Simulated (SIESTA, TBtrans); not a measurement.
# Transport through 7 layers of MgO(001) between Fe (100) leads (relaxed at zero bias, lead layers held), part 2 of 2

Which level of theory is enough for the transmission of 7 layers of MgO(001) between Fe (100) leads (relaxed at zero bias, lead layers held)? The current runs along the third cell vector; the first and last atoms are layers of the leads.

SIESTA 5.4.2 and TBtrans 5.4.2; PBE, numerical atomic orbitals (DZP), PseudoDojo norm-conserving files converted to PSML; other levels are named step by step (the session's first sound run).

So far. Step 3 (One principal layer of the lead): SIESTA lists orbital radii in bohr. The longest on the lead's atoms, 6.58 bohr, is 3.48 Å, so two such orbitals overlap up to 6.96 Å; the nearest atoms of layers two apart are 10.23 Å apart. The projectors of the pseudopotentials let the Hamiltonian reach a little farther than the overlap. Step 4 (Self-consistent junction, 0 V, case PBE, DZP, periodic): This run is periodic; the leads' self-energies come in only at the next step.

### Step 5. Transmission at zero bias, case PBE, DZP, periodic

This step: PBE, numerical atomic orbitals (DZP), PseudoDojo norm-conserving files converted to PSML; Hamiltonian of the periodic cell between leads' self-energies (TBtrans 5.4.2).

With the Hamiltonian fixed, the transmission follows on an energy grid along the real axis; no further self-consistency is needed.

The input, TBT.fdf:

```
TS.Voltage 0 eV
TBT.HS DEV.TSHS
%block TBT.k
  18 0 0 0.0
  0 18 0 0.0
  0 0 1 0.0
%endblock TBT.k
%block TBT.Contour.line
  from -1.02 eV to 1.02 eV
  delta 0.04 eV
  method mid-rule
%endblock TBT.Contour.line
TBT.T.Bulk true
TBT.DOS.Gf true
TBT.T.Eig 0
TBT.Elecs.Eta 0.0001 eV
%include DEV.fdf
```

Command:

```console
$ OMP_NUM_THREADS=1 mpirun -n 4 tbtrans TBT.fdf > periodic.tbt0.out
```

Wall time 17 min (4 MPI ranks of Intel Xeon Platinum 8259CL at 2.50GHz (Skylake/Cascade Lake), shared host); peak memory 0.34 GiB.

This step gave:

```
transmission of spin up   : 2.85e-5
transmission of spin down : 2.37e-7
open channels, spin up    : 1.868
open channels, spin down  : 0.9433
conductance               : 1.71e-5 G₀
conductance per area      : 1.62e10 S/m²
```

Each spin. Transmission against energy, zero at the Fermi level:

| energy (eV) | up | down |
| --- | --- | --- |
| -1.000 | 1.3e-5 | 1.3e-7 |
| -0.920 | 1.7e-5 | 1.1e-7 |
| -0.800 | 2.1e-5 | 9.6e-8 |
| -0.720 | 2.1e-5 | 1.1e-7 |
| -0.600 | 2.2e-5 | 1.7e-7 |
| -0.520 | 2.3e-5 | 7.7e-8 |
| -0.440 | 2.3e-5 | 7.1e-8 |
| -0.320 | 2.4e-5 | 6.2e-8 |
| -0.240 | 2.5e-5 | 7.5e-8 |
| -0.160 | 2.6e-5 | 7.5e-8 |
| -0.040 | 2.8e-5 | 5.5e-8 |
| 0.000 | 2.9e-5 | 2.4e-7 |
| 0.040 | 2.9e-5 | 2.7e-5 |
| 0.160 | 3.2e-5 | 6.8e-8 |
| 0.240 | 3.4e-5 | 6.3e-8 |
| 0.320 | 3.6e-5 | 7.8e-8 |
| 0.440 | 4.0e-5 | 2.0e-7 |
| 0.520 | 4.4e-5 | 3.6e-7 |
| 0.600 | 4.8e-5 | 7.2e-7 |
| 0.720 | 5.5e-5 | 3.4e-6 |
| 0.800 | 6.2e-5 | 4.2e-6 |
| 0.920 | 7.4e-5 | 8.0e-6 |
| 1.000 | 8.5e-5 | 1.3e-5 |

At the mean Fermi level; k in fractions of b1, b2. Transmission by k, spin up, the first 40 of 164 rows:

```
      k1       k2    weight         t
 -0.4444        0  0.006173   5.42e-9
 -0.3889        0  0.006173  7.74e-11
 -0.3333        0  0.006173   1.28e-8
 -0.2778        0  0.006173  2.54e-11
 -0.2222        0  0.006173   5.34e-9
 -0.1667        0  0.006173   5.47e-6
 -0.1111        0  0.006173   1.43e-4
-0.05556        0  0.006173   9.88e-4
       0        0  0.003086  0.001911
     0.5        0  0.003086  6.73e-16
 -0.4444  0.05556  0.006173   1.08e-9
 -0.3889  0.05556  0.006173  3.72e-10
 -0.3333  0.05556  0.006173   2.29e-9
 -0.2778  0.05556  0.006173   4.46e-9
 -0.2222  0.05556  0.006173   1.94e-8
 -0.1667  0.05556  0.006173   3.76e-6
 -0.1111  0.05556  0.006173   7.81e-5
-0.05556  0.05556  0.006173   5.13e-4
       0  0.05556  0.006173   9.88e-4
 0.05556  0.05556  0.006173   5.13e-4
  0.1111  0.05556  0.006173   7.81e-5
  0.1667  0.05556  0.006173   3.76e-6
  0.2222  0.05556  0.006173   1.94e-8
  0.2778  0.05556  0.006173   4.46e-9
  0.3333  0.05556  0.006173   2.29e-9
  0.3889  0.05556  0.006173  3.72e-10
  0.4444  0.05556  0.006173   1.08e-9
     0.5  0.05556  0.006173  7.60e-15
 -0.4444   0.1111  0.006173  9.34e-10
 -0.3889   0.1111  0.006173   1.94e-9
 -0.3333   0.1111  0.006173   2.51e-9
 -0.2778   0.1111  0.006173   1.64e-8
 -0.2222   0.1111  0.006173   2.60e-8
 -0.1667   0.1111  0.006173   1.48e-6
 -0.1111   0.1111  0.006173   1.48e-5
-0.05556   0.1111  0.006173   7.81e-5
       0   0.1111  0.006173   1.43e-4
 0.05556   0.1111  0.006173   7.81e-5
  0.1111   0.1111  0.006173   1.48e-5
  0.1667   0.1111  0.006173   1.48e-6
```

Mulliken DOS an atom, spin up over height of the atomic layer and energy from the Fermi level.

log10 of the mean of each cell in states/eV. Values, 12 rows by 12 columns:
```
-0.8 -0.9 -1.6 -2.5 -3.7 -3.7 -3.7 -2.5 -1.6 -0.9 -0.8 -0.8
-0.8 -0.8 -1.6 -2.5 -3.7 -3.8 -3.7 -2.5 -1.6 -0.8 -0.8 -0.8
-0.8 -0.8 -1.6 -2.5 -3.7 -3.8 -3.7 -2.5 -1.6 -0.8 -0.8 -0.8
-0.8 -0.9 -1.6 -2.5 -3.8 -3.9 -3.8 -2.6 -1.6 -0.9 -0.8 -0.8
-0.8 -0.9 -1.7 -2.6 -3.8 -3.9 -3.8 -2.6 -1.7 -1.0 -0.9 -0.8
-0.7 -0.9 -1.7 -2.6 -3.8 -4.0 -3.8 -2.6 -1.7 -1.0 -0.8 -0.6
-0.4 -0.8 -1.7 -2.6 -3.8 -4.0 -3.8 -2.6 -1.7 -0.9 -0.5 -0.3
-0.2 -0.7 -1.6 -2.6 -3.7 -4.1 -3.7 -2.6 -1.7 -0.7 -0.3 -0.1
-0.1 -0.6 -1.7 -2.6 -3.7 -4.1 -3.7 -2.6 -1.7 -0.6 -0.1  0.0
-0.1 -0.5 -1.7 -2.5 -3.7 -4.1 -3.6 -2.5 -1.7 -0.5  0.0  0.0
 0.0 -0.4 -1.7 -2.5 -3.6 -4.2 -3.6 -2.5 -1.6 -0.4  0.0  0.0
 0.1 -0.3 -1.7 -2.5 -3.7 -4.2 -3.5 -2.4 -1.6 -0.3  0.1  0.0
```
Columns: height of the atomic layer (Å) from 9.32 to 30.9 (not evenly spaced); rows upwards: energy from the Fermi level (eV) from -1 to 1.

At the mean Fermi level; k in fractions of b1, b2. Transmission by k, spin down, the first 40 of 164 rows:

```
      k1       k2    weight         t
 -0.4444        0  0.006173   4.79e-9
 -0.3889        0  0.006173   1.35e-8
 -0.3333        0  0.006173  2.55e-13
 -0.2778        0  0.006173  7.00e-11
 -0.2222        0  0.006173  2.51e-12
 -0.1667        0  0.006173  2.52e-12
 -0.1111        0  0.006173  1.95e-10
-0.05556        0  0.006173  4.96e-10
       0        0  0.003086   1.98e-9
     0.5        0  0.003086   3.06e-9
 -0.4444  0.05556  0.006173   6.07e-9
 -0.3889  0.05556  0.006173   3.32e-8
 -0.3333  0.05556  0.006173   2.22e-6
 -0.2778  0.05556  0.006173   4.27e-6
 -0.2222  0.05556  0.006173   3.52e-7
 -0.1667  0.05556  0.006173   5.13e-8
 -0.1111  0.05556  0.006173   1.31e-8
-0.05556  0.05556  0.006173   1.42e-7
       0  0.05556  0.006173  4.96e-10
 0.05556  0.05556  0.006173   1.42e-7
  0.1111  0.05556  0.006173   1.31e-8
  0.1667  0.05556  0.006173   5.13e-8
  0.2222  0.05556  0.006173   3.52e-7
  0.2778  0.05556  0.006173   4.27e-6
  0.3333  0.05556  0.006173   2.22e-6
  0.3889  0.05556  0.006173   3.32e-8
  0.4444  0.05556  0.006173   6.07e-9
     0.5  0.05556  0.006173   3.20e-9
 -0.4444   0.1111  0.006173   1.38e-9
 -0.3889   0.1111  0.006173   3.20e-8
 -0.3333   0.1111  0.006173   1.23e-6
 -0.2778   0.1111  0.006173   2.19e-7
 -0.2222   0.1111  0.006173   3.46e-8
 -0.1667   0.1111  0.006173   2.12e-8
 -0.1111   0.1111  0.006173  7.38e-10
-0.05556   0.1111  0.006173   1.31e-8
       0   0.1111  0.006173  1.95e-10
 0.05556   0.1111  0.006173   1.31e-8
  0.1111   0.1111  0.006173  7.38e-10
  0.1667   0.1111  0.006173   2.12e-8
```

Mulliken DOS an atom, spin down over height of the atomic layer and energy from the Fermi level.

log10 of the mean of each cell in states/eV; the least values stand at a floor. Values, 12 rows by 12 columns:
```
-0.6 -0.5 -2.2 -2.8 -4.3 -4.0 -4.3 -2.8 -2.2 -0.5 -0.6 -0.4
-0.9 -0.5 -2.4 -3.1 -4.3 -4.3 -4.3 -3.0 -2.3 -0.5 -0.9 -0.5
-1.2 -0.5 -2.4 -3.3 -4.3 -4.3 -3.8 -2.6 -1.6  0.1 -1.0 -0.5
-1.3 -0.5 -2.4 -3.5 -4.3 -4.3 -4.3 -3.3 -2.0 -0.4 -1.2 -0.5
 0.0  1.0 -0.5 -2.1 -3.2 -4.2 -4.3 -3.6 -2.5 -0.4 -1.1 -0.6
-0.4  0.2 -1.5 -2.8 -4.0 -4.2 -4.0 -3.1 -1.6  0.3 -0.3 -0.4
-0.5 -0.3 -2.1 -3.6 -4.3 -4.3 -4.3 -3.6 -2.2 -0.3 -0.4 -0.3
-0.3 -0.3 -2.0 -3.3 -4.3 -4.3 -4.3 -3.3 -2.0 -0.3 -0.3 -0.2
-0.1 -0.2 -1.8 -3.1 -4.3 -4.3 -4.3 -3.2 -1.8 -0.2 -0.2 -0.1
-0.1 -0.1 -1.6 -3.0 -4.0 -4.3 -4.0 -3.0 -1.6 -0.1  0.0  0.0
 0.0 -0.1 -1.6 -3.1 -4.0 -4.3 -4.0 -3.1 -1.6 -0.1  0.0  0.1
 0.0 -0.2 -1.8 -3.5 -4.1 -4.3 -4.1 -3.5 -1.8 -0.2  0.0  0.0
```
Columns: height of the atomic layer (Å) from 9.32 to 30.9 (not evenly spaced); rows upwards: energy from the Fermi level (eV) from -1 to 1.

Each spin. The open channels of the lead by energy, zero at the Fermi level:

```
energy (eV)     up   down
     -1.000   2.57   2.35
     -0.960   2.84   2.29
     -0.880   2.70   2.24
     -0.840   2.55   2.24
     -0.800   2.58   2.30
     -0.720   2.35   2.31
     -0.680   2.32   2.59
     -0.640   2.32   2.61
     -0.560   2.40   2.58
     -0.520   2.27   2.54
     -0.440   2.23   2.45
     -0.400   2.25   2.30
     -0.360   2.21   2.21
     -0.280   2.19   1.90
     -0.240   2.20   1.82
     -0.200   2.18   1.72
     -0.120   2.11   1.51
     -0.080   2.03   1.19
     -0.040   1.93   1.04
      0.000   1.87  0.943
      0.040   1.73  0.891
      0.080   1.54  0.857
      0.120   1.38  0.845
      0.200   1.13  0.832
      0.240   1.09  0.771
      0.280  0.972  0.746
      0.360  0.978  0.697
      0.400   1.00  0.709
      0.440   1.00  0.759
      0.520   1.07  0.802
      0.560   1.10  0.863
      0.640   1.10  0.814
      0.680   1.10  0.888
      0.720   1.10   1.01
      0.800   1.11   1.07
      0.840   1.13   1.13
      0.880   1.13   1.16
      0.960   1.16   1.36
      1.000   1.16   1.56
```

Each spin; device region. Table of density of states by energy, zero at the Fermi level; read off at these points; values in states/eV:

| energy (eV) | up | down |
| --- | --- | --- |
| -1.000 | 5.11 | 4.30 |
| -0.960 | 4.33 | 4.17 |
| -0.920 | 4.67 | 4.47 |
| -0.880 | 4.35 | 4.63 |
| -0.840 | 4.10 | 4.19 |
| -0.800 | 4.02 | 4.25 |
| -0.720 | 3.72 | 4.62 |
| -0.680 | 4.38 | 4.95 |
| -0.640 | 3.55 | 4.64 |
| -0.560 | 3.20 | 4.32 |
| -0.520 | 3.05 | 4.03 |
| -0.440 | 2.97 | 3.56 |
| -0.400 | 2.85 | 3.19 |
| -0.360 | 3.16 | 3.66 |
| -0.280 | 2.46 | 2.80 |
| -0.240 | 2.23 | 2.54 |
| -0.200 | 2.13 | 2.62 |
| -0.120 | 1.74 | 2.40 |
| -0.080 | 1.54 | 2.63 |
| -0.040 | 1.41 | 1.70 |
| 0.000 | 1.22 | 1.96 |
| 0.040 | 1.05 | 5.11 |
| 0.080 | 0.913 | 2.74 |
| 0.120 | 0.803 | 11.6 |
| 0.200 | 0.732 | 52.4 |
| 0.240 | 0.742 | 1.28 |
| 0.280 | 0.708 | 1.06 |
| 0.360 | 0.750 | 0.920 |
| 0.400 | 0.803 | 1.16 |
| 0.440 | 0.784 | 0.965 |
| 0.520 | 0.832 | 1.05 |
| 0.560 | 0.893 | 1.19 |
| 0.640 | 0.900 | 0.938 |
| 0.680 | 0.919 | 1.22 |
| 0.720 | 0.930 | 1.10 |
| 0.800 | 0.871 | 1.24 |
| 0.840 | 0.866 | 1.31 |
| 0.880 | 0.937 | 1.43 |
| 0.960 | 0.796 | 1.76 |
| 1.000 | 0.790 | 2.05 |

The conductance is 1.7e-5 G0. That is a thermal mean; T at the Fermi level itself gives 1.4e-5 G0, and T(E) is not smooth near it. By hand: With G0 = 2e²/h = 77.48 µS, G = 1.7e-5 × 77.48 µS = 0.00133 µS, a resistance of 753 MΩ a cell. Per area that is a resistance of 61.9 Ω µm². The largest transmission for spin up lies at normal incidence, 0.0019. The largest transmission for spin down lies at k = (-0.06, 0.28), 4.3e-6.

### Step 6. Self-consistent junction, 0 V, case basis SZP

This step: PBE, numerical atomic orbitals (SZP), PseudoDojo norm-conserving files converted to PSML; periodic run of the junction (SIESTA 5.4.2).

Changed here: basis SZP. A smaller basis is cheaper as a rule and a larger one more complete; the conductance shows what that is worth. The electrode was run again at this level first.

The input, DEV.fdf:

```
SystemLabel DEV
NumberOfAtoms 31
NumberOfSpecies 3
%block ChemicalSpeciesLabel
  1 26 Fe
  2 8 O
  3 12 Mg
%endblock ChemicalSpeciesLabel
LatticeConstant 1.0 Ang
%block LatticeVectors
  2.866000 0.000000 0.000000
  0.000000 2.866000 0.000000
  0.000000 0.000000 40.248000
%endblock LatticeVectors
AtomicCoordinatesFormat Ang
%block AtomicCoordinatesAndAtomicSpecies
  0.000000 0.000000 0.716500 1
  1.433000 1.433000 2.149500 1
  0.000000 0.000000 3.582500 1
  1.433000 1.433000 5.015500 1
  0.000000 0.000000 6.448500 1
  1.433000 1.433000 7.881500 1
  -0.000000 0.000000 9.318573 1
  1.433000 1.433000 10.662402 1
  1.433000 1.433000 12.901651 2
  -0.000000 -0.000000 12.851139 3
  0.000000 -0.000000 15.068762 2
  1.433000 1.433000 15.078709 3
  1.433000 1.433000 17.239600 2
  -0.000000 -0.000000 17.230740 3
  0.000000 0.000000 19.409883 2
  1.433000 1.433000 19.410969 3
  1.433000 1.433000 21.575730 2
  0.000000 -0.000000 21.575697 3
  -0.000000 -0.000000 23.742721 2
  1.433000 1.433000 23.728250 3
  1.433000 1.433000 25.908983 2
  0.000000 0.000000 25.947705 3
  1.433000 1.433000 28.154293 1
  0.000000 -0.000000 29.496501 1
  1.433000 1.433000 30.943252 1
  0.000000 0.000000 32.366500 1
  1.433000 1.433000 33.799500 1
  0.000000 0.000000 35.232500 1
  1.433000 1.433000 36.665500 1
  0.000000 0.000000 38.098500 1
  1.433000 1.433000 39.531500 1
%endblock AtomicCoordinatesAndAtomicSpecies
%block DM.InitSpin
  1 2.60
  2 2.60
  3 2.60
  4 2.60
  5 2.60
  6 2.60
  7 2.60
  8 2.60
  23 2.60
  24 2.60
  25 2.60
  26 2.60
  27 2.60
  28 2.60
  29 2.60
  30 2.60
  31 2.60
%endblock DM.InitSpin
XC.Functional GGA
XC.Authors PBE
PAO.BasisSize SZP
PAO.EnergyShift 0.01 Ry
PAO.SplitNorm 0.15
Mesh.Cutoff 300 Ry
ElectronicTemperature 300 K
Spin polarized
MaxSCFIterations 200
SCF.MustConverge true
SCF.DM.Tolerance 0.0001
SCF.H.Tolerance 0.001 eV
SCF.Mixer.Method Pulay
SCF.Mixer.Weight 0.05
SCF.Mixer.History 10
WriteMullikenPop 1
%block kgrid.MonkhorstPack
  10 0 0 0.0
  0 10 0 0.0
  0 0 2 0.0
%endblock kgrid.MonkhorstPack
%block TS.Elecs
  Left
  Right
%endblock TS.Elecs
%block TS.Elec.Left
  HS ELEC.TSHS
  DM-init bulk
  chemical-potential Left
  semi-inf-direction -A3
  electrode-position 1
  bulk true
  Eta 0.0001 eV
  Out-of-core false
  tbt.Out-of-core false
%endblock TS.Elec.Left
%block TS.Elec.Right
  HS ELEC.TSHS
  DM-init bulk
  chemical-potential Right
  semi-inf-direction +A3
  electrode-position end -1
  bulk true
  Eta 0.0001 eV
  Out-of-core false
  tbt.Out-of-core false
%endblock TS.Elec.Right
%block TS.ChemPots
  Left
  Right
%endblock TS.ChemPots
%block TS.ChemPot.Left
  mu V/2
  contour.eq
    begin
      C-Left
      T-Left
    end
%endblock TS.ChemPot.Left
%block TS.Contour.C-Left
  part circle
  from -110.0 eV + V/2 to -10 kT + V/2
  points 40
  method g-legendre
%endblock TS.Contour.C-Left
%block TS.Contour.T-Left
  part tail
  from prev to inf
  points 10
  method g-fermi
%endblock TS.Contour.T-Left
%block TS.ChemPot.Right
  mu -V/2
  contour.eq
    begin
      C-Right
      T-Right
    end
%endblock TS.ChemPot.Right
%block TS.Contour.C-Right
  part circle
  from -110.0 eV - V/2 to -10 kT - V/2
  points 40
  method g-legendre
%endblock TS.Contour.C-Right
%block TS.Contour.T-Right
  part tail
  from prev to inf
  points 10
  method g-fermi
%endblock TS.Contour.T-Right
TS.Elecs.Neglect.Principal true
TS.Contours.Eq.Pole 2.5 eV
%block TS.Contours.nEq
  neq
%endblock TS.Contours.nEq
%block TS.Contour.nEq.neq
  part line
  from -|V|/2 - 5 kT to |V|/2 + 5 kT
  delta 0.02 eV
  method mid-rule
%endblock TS.Contour.nEq.neq
Diag.ParallelOverK true
SaveElectrostaticPotential true
DM.UseSaveDM true
SolutionMethod diagon
TS.HS.Save true
```

Command:

```console
$ OMP_NUM_THREADS=1 mpirun -n 4 siesta DEV.fdf > szp.scf0.out
```

Wall time 20 min (4 MPI ranks); peak memory 1.1 GiB.

Numbers from this step:

- free energy: -72425.2088 eV
- Fermi energy: -3.716 eV
- orbitals: 340

Mulliken moment by element, in μB:

| element | atoms | mean | spread (r.m.s.) | least | largest |
| --- | --- | --- | --- | --- | --- |
| Fe | 17 | 2.37 | 0.29 | 2.16 | 3.12 |
| O | 7 | 0.01 | 0.02 | 0.00 | 0.04 |
| Mg | 7 | -0.02 | 0.04 | -0.08 | 0.01 |

The atoms farthest from the mean of their element:

```csv
atom,"x, y, z (Å)",Mulliken moment (μB)
Fe23,"1.43, 1.43, 28.15",3.12
Fe8,"1.43, 1.43, 10.66",3.12
Fe31,"1.43, 1.43, 39.53",2.16
Fe1,"0.00, 0.00, 0.72",2.19
Fe30,"0.00, 0.00, 38.10",2.19
Fe29,"1.43, 1.43, 36.67",2.20
Fe2,"1.43, 1.43, 2.15",2.20
Fe3,"0.00, 0.00, 3.58",2.22
```

The largest force on an atom between the electrode layers is 0.48 eV/Å.

### Step 7. Transmission at zero bias, case basis SZP

This step: PBE, numerical atomic orbitals (SZP), PseudoDojo norm-conserving files converted to PSML; Hamiltonian of the periodic cell between leads' self-energies (TBtrans 5.4.2).

TBT.fdf is that of step 5.

Command:

```console
$ OMP_NUM_THREADS=1 mpirun -n 4 tbtrans TBT.fdf > szp.tbt0.out
```

Elapsed: 7 min, on 4 MPI ranks; peak memory 0.3 GiB.

Numbers from this step:

- transmission of spin up: 7.02e-5
- transmission of spin down: 9.70e-7
- open channels, spin up: 2.095
- open channels, spin down: 0.7090
- conductance: 3.77e-5 G₀
- conductance per area: 3.56e10 S/m²

Each spin. Table of transmission by energy, zero at the Fermi level:

```csv
energy (eV),up,down
-1.000,3.8e-5,9.3e-6
-0.920,4.7e-5,2.1e-5
-0.880,5.0e-5,1.1e-5
-0.800,5.4e-5,7.3e-6
-0.720,5.7e-5,6.0e-6
-0.640,5.8e-5,4.3e-6
-0.600,5.8e-5,3.8e-6
-0.520,5.9e-5,3.3e-6
-0.440,6.0e-5,2.3e-6
-0.360,6.1e-5,1.6e-6
-0.320,6.1e-5,1.2e-6
-0.240,6.3e-5,8.4e-7
-0.160,6.5e-5,4.7e-7
-0.120,6.6e-5,4.2e-7
-0.040,6.9e-5,2.2e-7
0.000,7.0e-5,9.7e-7
0.040,7.2e-5,9.6e-6
0.120,7.6e-5,6.0e-6
0.160,7.9e-5,4.5e-7
0.240,8.4e-5,2.5e-7
0.320,9.1e-5,2.9e-7
0.360,9.5e-5,3.4e-7
0.440,1.0e-4,5.5e-7
0.520,1.2e-4,9.1e-7
0.600,1.3e-4,1.5e-6
0.640,1.4e-4,2.3e-6
0.720,1.6e-4,5.3e-6
0.800,1.8e-4,9.2e-6
0.880,2.1e-4,1.8e-5
0.920,2.3e-4,2.5e-5
1.000,2.7e-4,6.7e-5
```

The conductance is 3.8e-5 G0, 2.2 times that of the case PBE, DZP, periodic. Per area that is a resistance of 28.1 Ω µm².

### Step 8. Levels compared

This step: transmission of one junction over levels of basis, functional and code, with cost (SIESTA post-processed).

The levels are set side by side. They share one geometry, unless a row names other leads, so they differ by the settings that each row names.

Times from shared hosts. Ladder, by row:

```csv
level,program,"T at E_F, sum over listed spins",conductance (G0),r.m.s. of T(E) from the first row,"core-minutes, all zero-bias steps"
"PBE, DZP, periodic",TBtrans,2.88e-5,1.71e-5,0,230.6
basis SZP,TBtrans,7.12e-5,3.77e-5,7.89e-5,111.8
```

1e-10 stands for smaller values and for energies where a level's lead has no channel. Transmission against energy, zero at the Fermi level:

```
energy (eV)  PBE, DZP, periodic  basis SZP
     -1.000              1.3e-5     4.7e-5
     -0.920              1.7e-5     6.7e-5
     -0.800              2.1e-5     6.2e-5
     -0.720              2.2e-5     6.3e-5
     -0.600              2.2e-5     6.2e-5
     -0.520              2.3e-5     6.2e-5
     -0.440              2.3e-5     6.2e-5
     -0.320              2.5e-5     6.2e-5
     -0.240              2.5e-5     6.4e-5
     -0.160              2.6e-5     6.5e-5
     -0.040              2.8e-5     6.9e-5
      0.000              2.9e-5     7.1e-5
      0.040              5.6e-5     8.2e-5
      0.160              3.2e-5     7.9e-5
      0.240              3.4e-5     8.5e-5
      0.320              3.6e-5     9.2e-5
      0.440              4.0e-5     1.1e-4
      0.520              4.4e-5     1.2e-4
      0.600              4.8e-5     1.3e-4
      0.720              5.9e-5     1.6e-4
      0.800              6.6e-5     1.9e-4
      0.920              8.2e-5     2.5e-4
      1.000              9.8e-5     3.4e-4
```

### Step 9. Results

```
conductance, PBE, DZP, periodic                                                      : 1.7e-5 G₀
conductance, basis SZP                                                               : 3.8e-5 G₀
largest force component left on a free atom in the relaxation shown, at its settings : 0.0808 eV/Å
```

In words: The conductance is 1.7e-5 G0 by PBE, DZP, periodic and spans 1.7e-5 (PBE, DZP, periodic) to 3.8e-5 G0 (basis SZP) over the 2 levels of the ladder counted here; side tests aren't counted. So the choice decides the result. In the case PBE, DZP, periodic the junction passes 0.0012 % of what the lead's channels allow, which is tunnelling. Its spin polarisation (up − down)/(up + down) at the Fermi level is 98 %, and it runs from 4.2 to 100 % within 0.08 eV. Among rungs that give a conductance the cost spans 112 to 231 core-minutes on shared hosts, where costs within about 30 % count as alike and the number of cycles enters too; no other level comes within 10 % of the conductance by PBE, DZP, periodic. In the case PBE, DZP, periodic T(E), summed over spins, doesn't run one way near the Fermi level; it lies from 2.7e-5 to 5.6e-5 within 0.08 eV. The transverse mesh and the energy step were not refined, so the conductance is not shown to be converged. The barrier is strained to the lead's lattice, with one termination and registry; semilocal functionals give it too small a gap. Of the session's 8 records, 1 is not shown: repeated electrode runs and relaxations, cycles of the same form as earlier ones, some side tests of settings, or summaries that rest on unsound runs.

[Logs are printed without paths, hosts, clocks, repeated set-up lines and the standing remarks that a program may print on its own settings, such as how far it seeks lower states.]

[Hosts, paths, dates, database ids (printed as entryN), source tags and the programs' standing remarks are cut or masked in the printed files.]
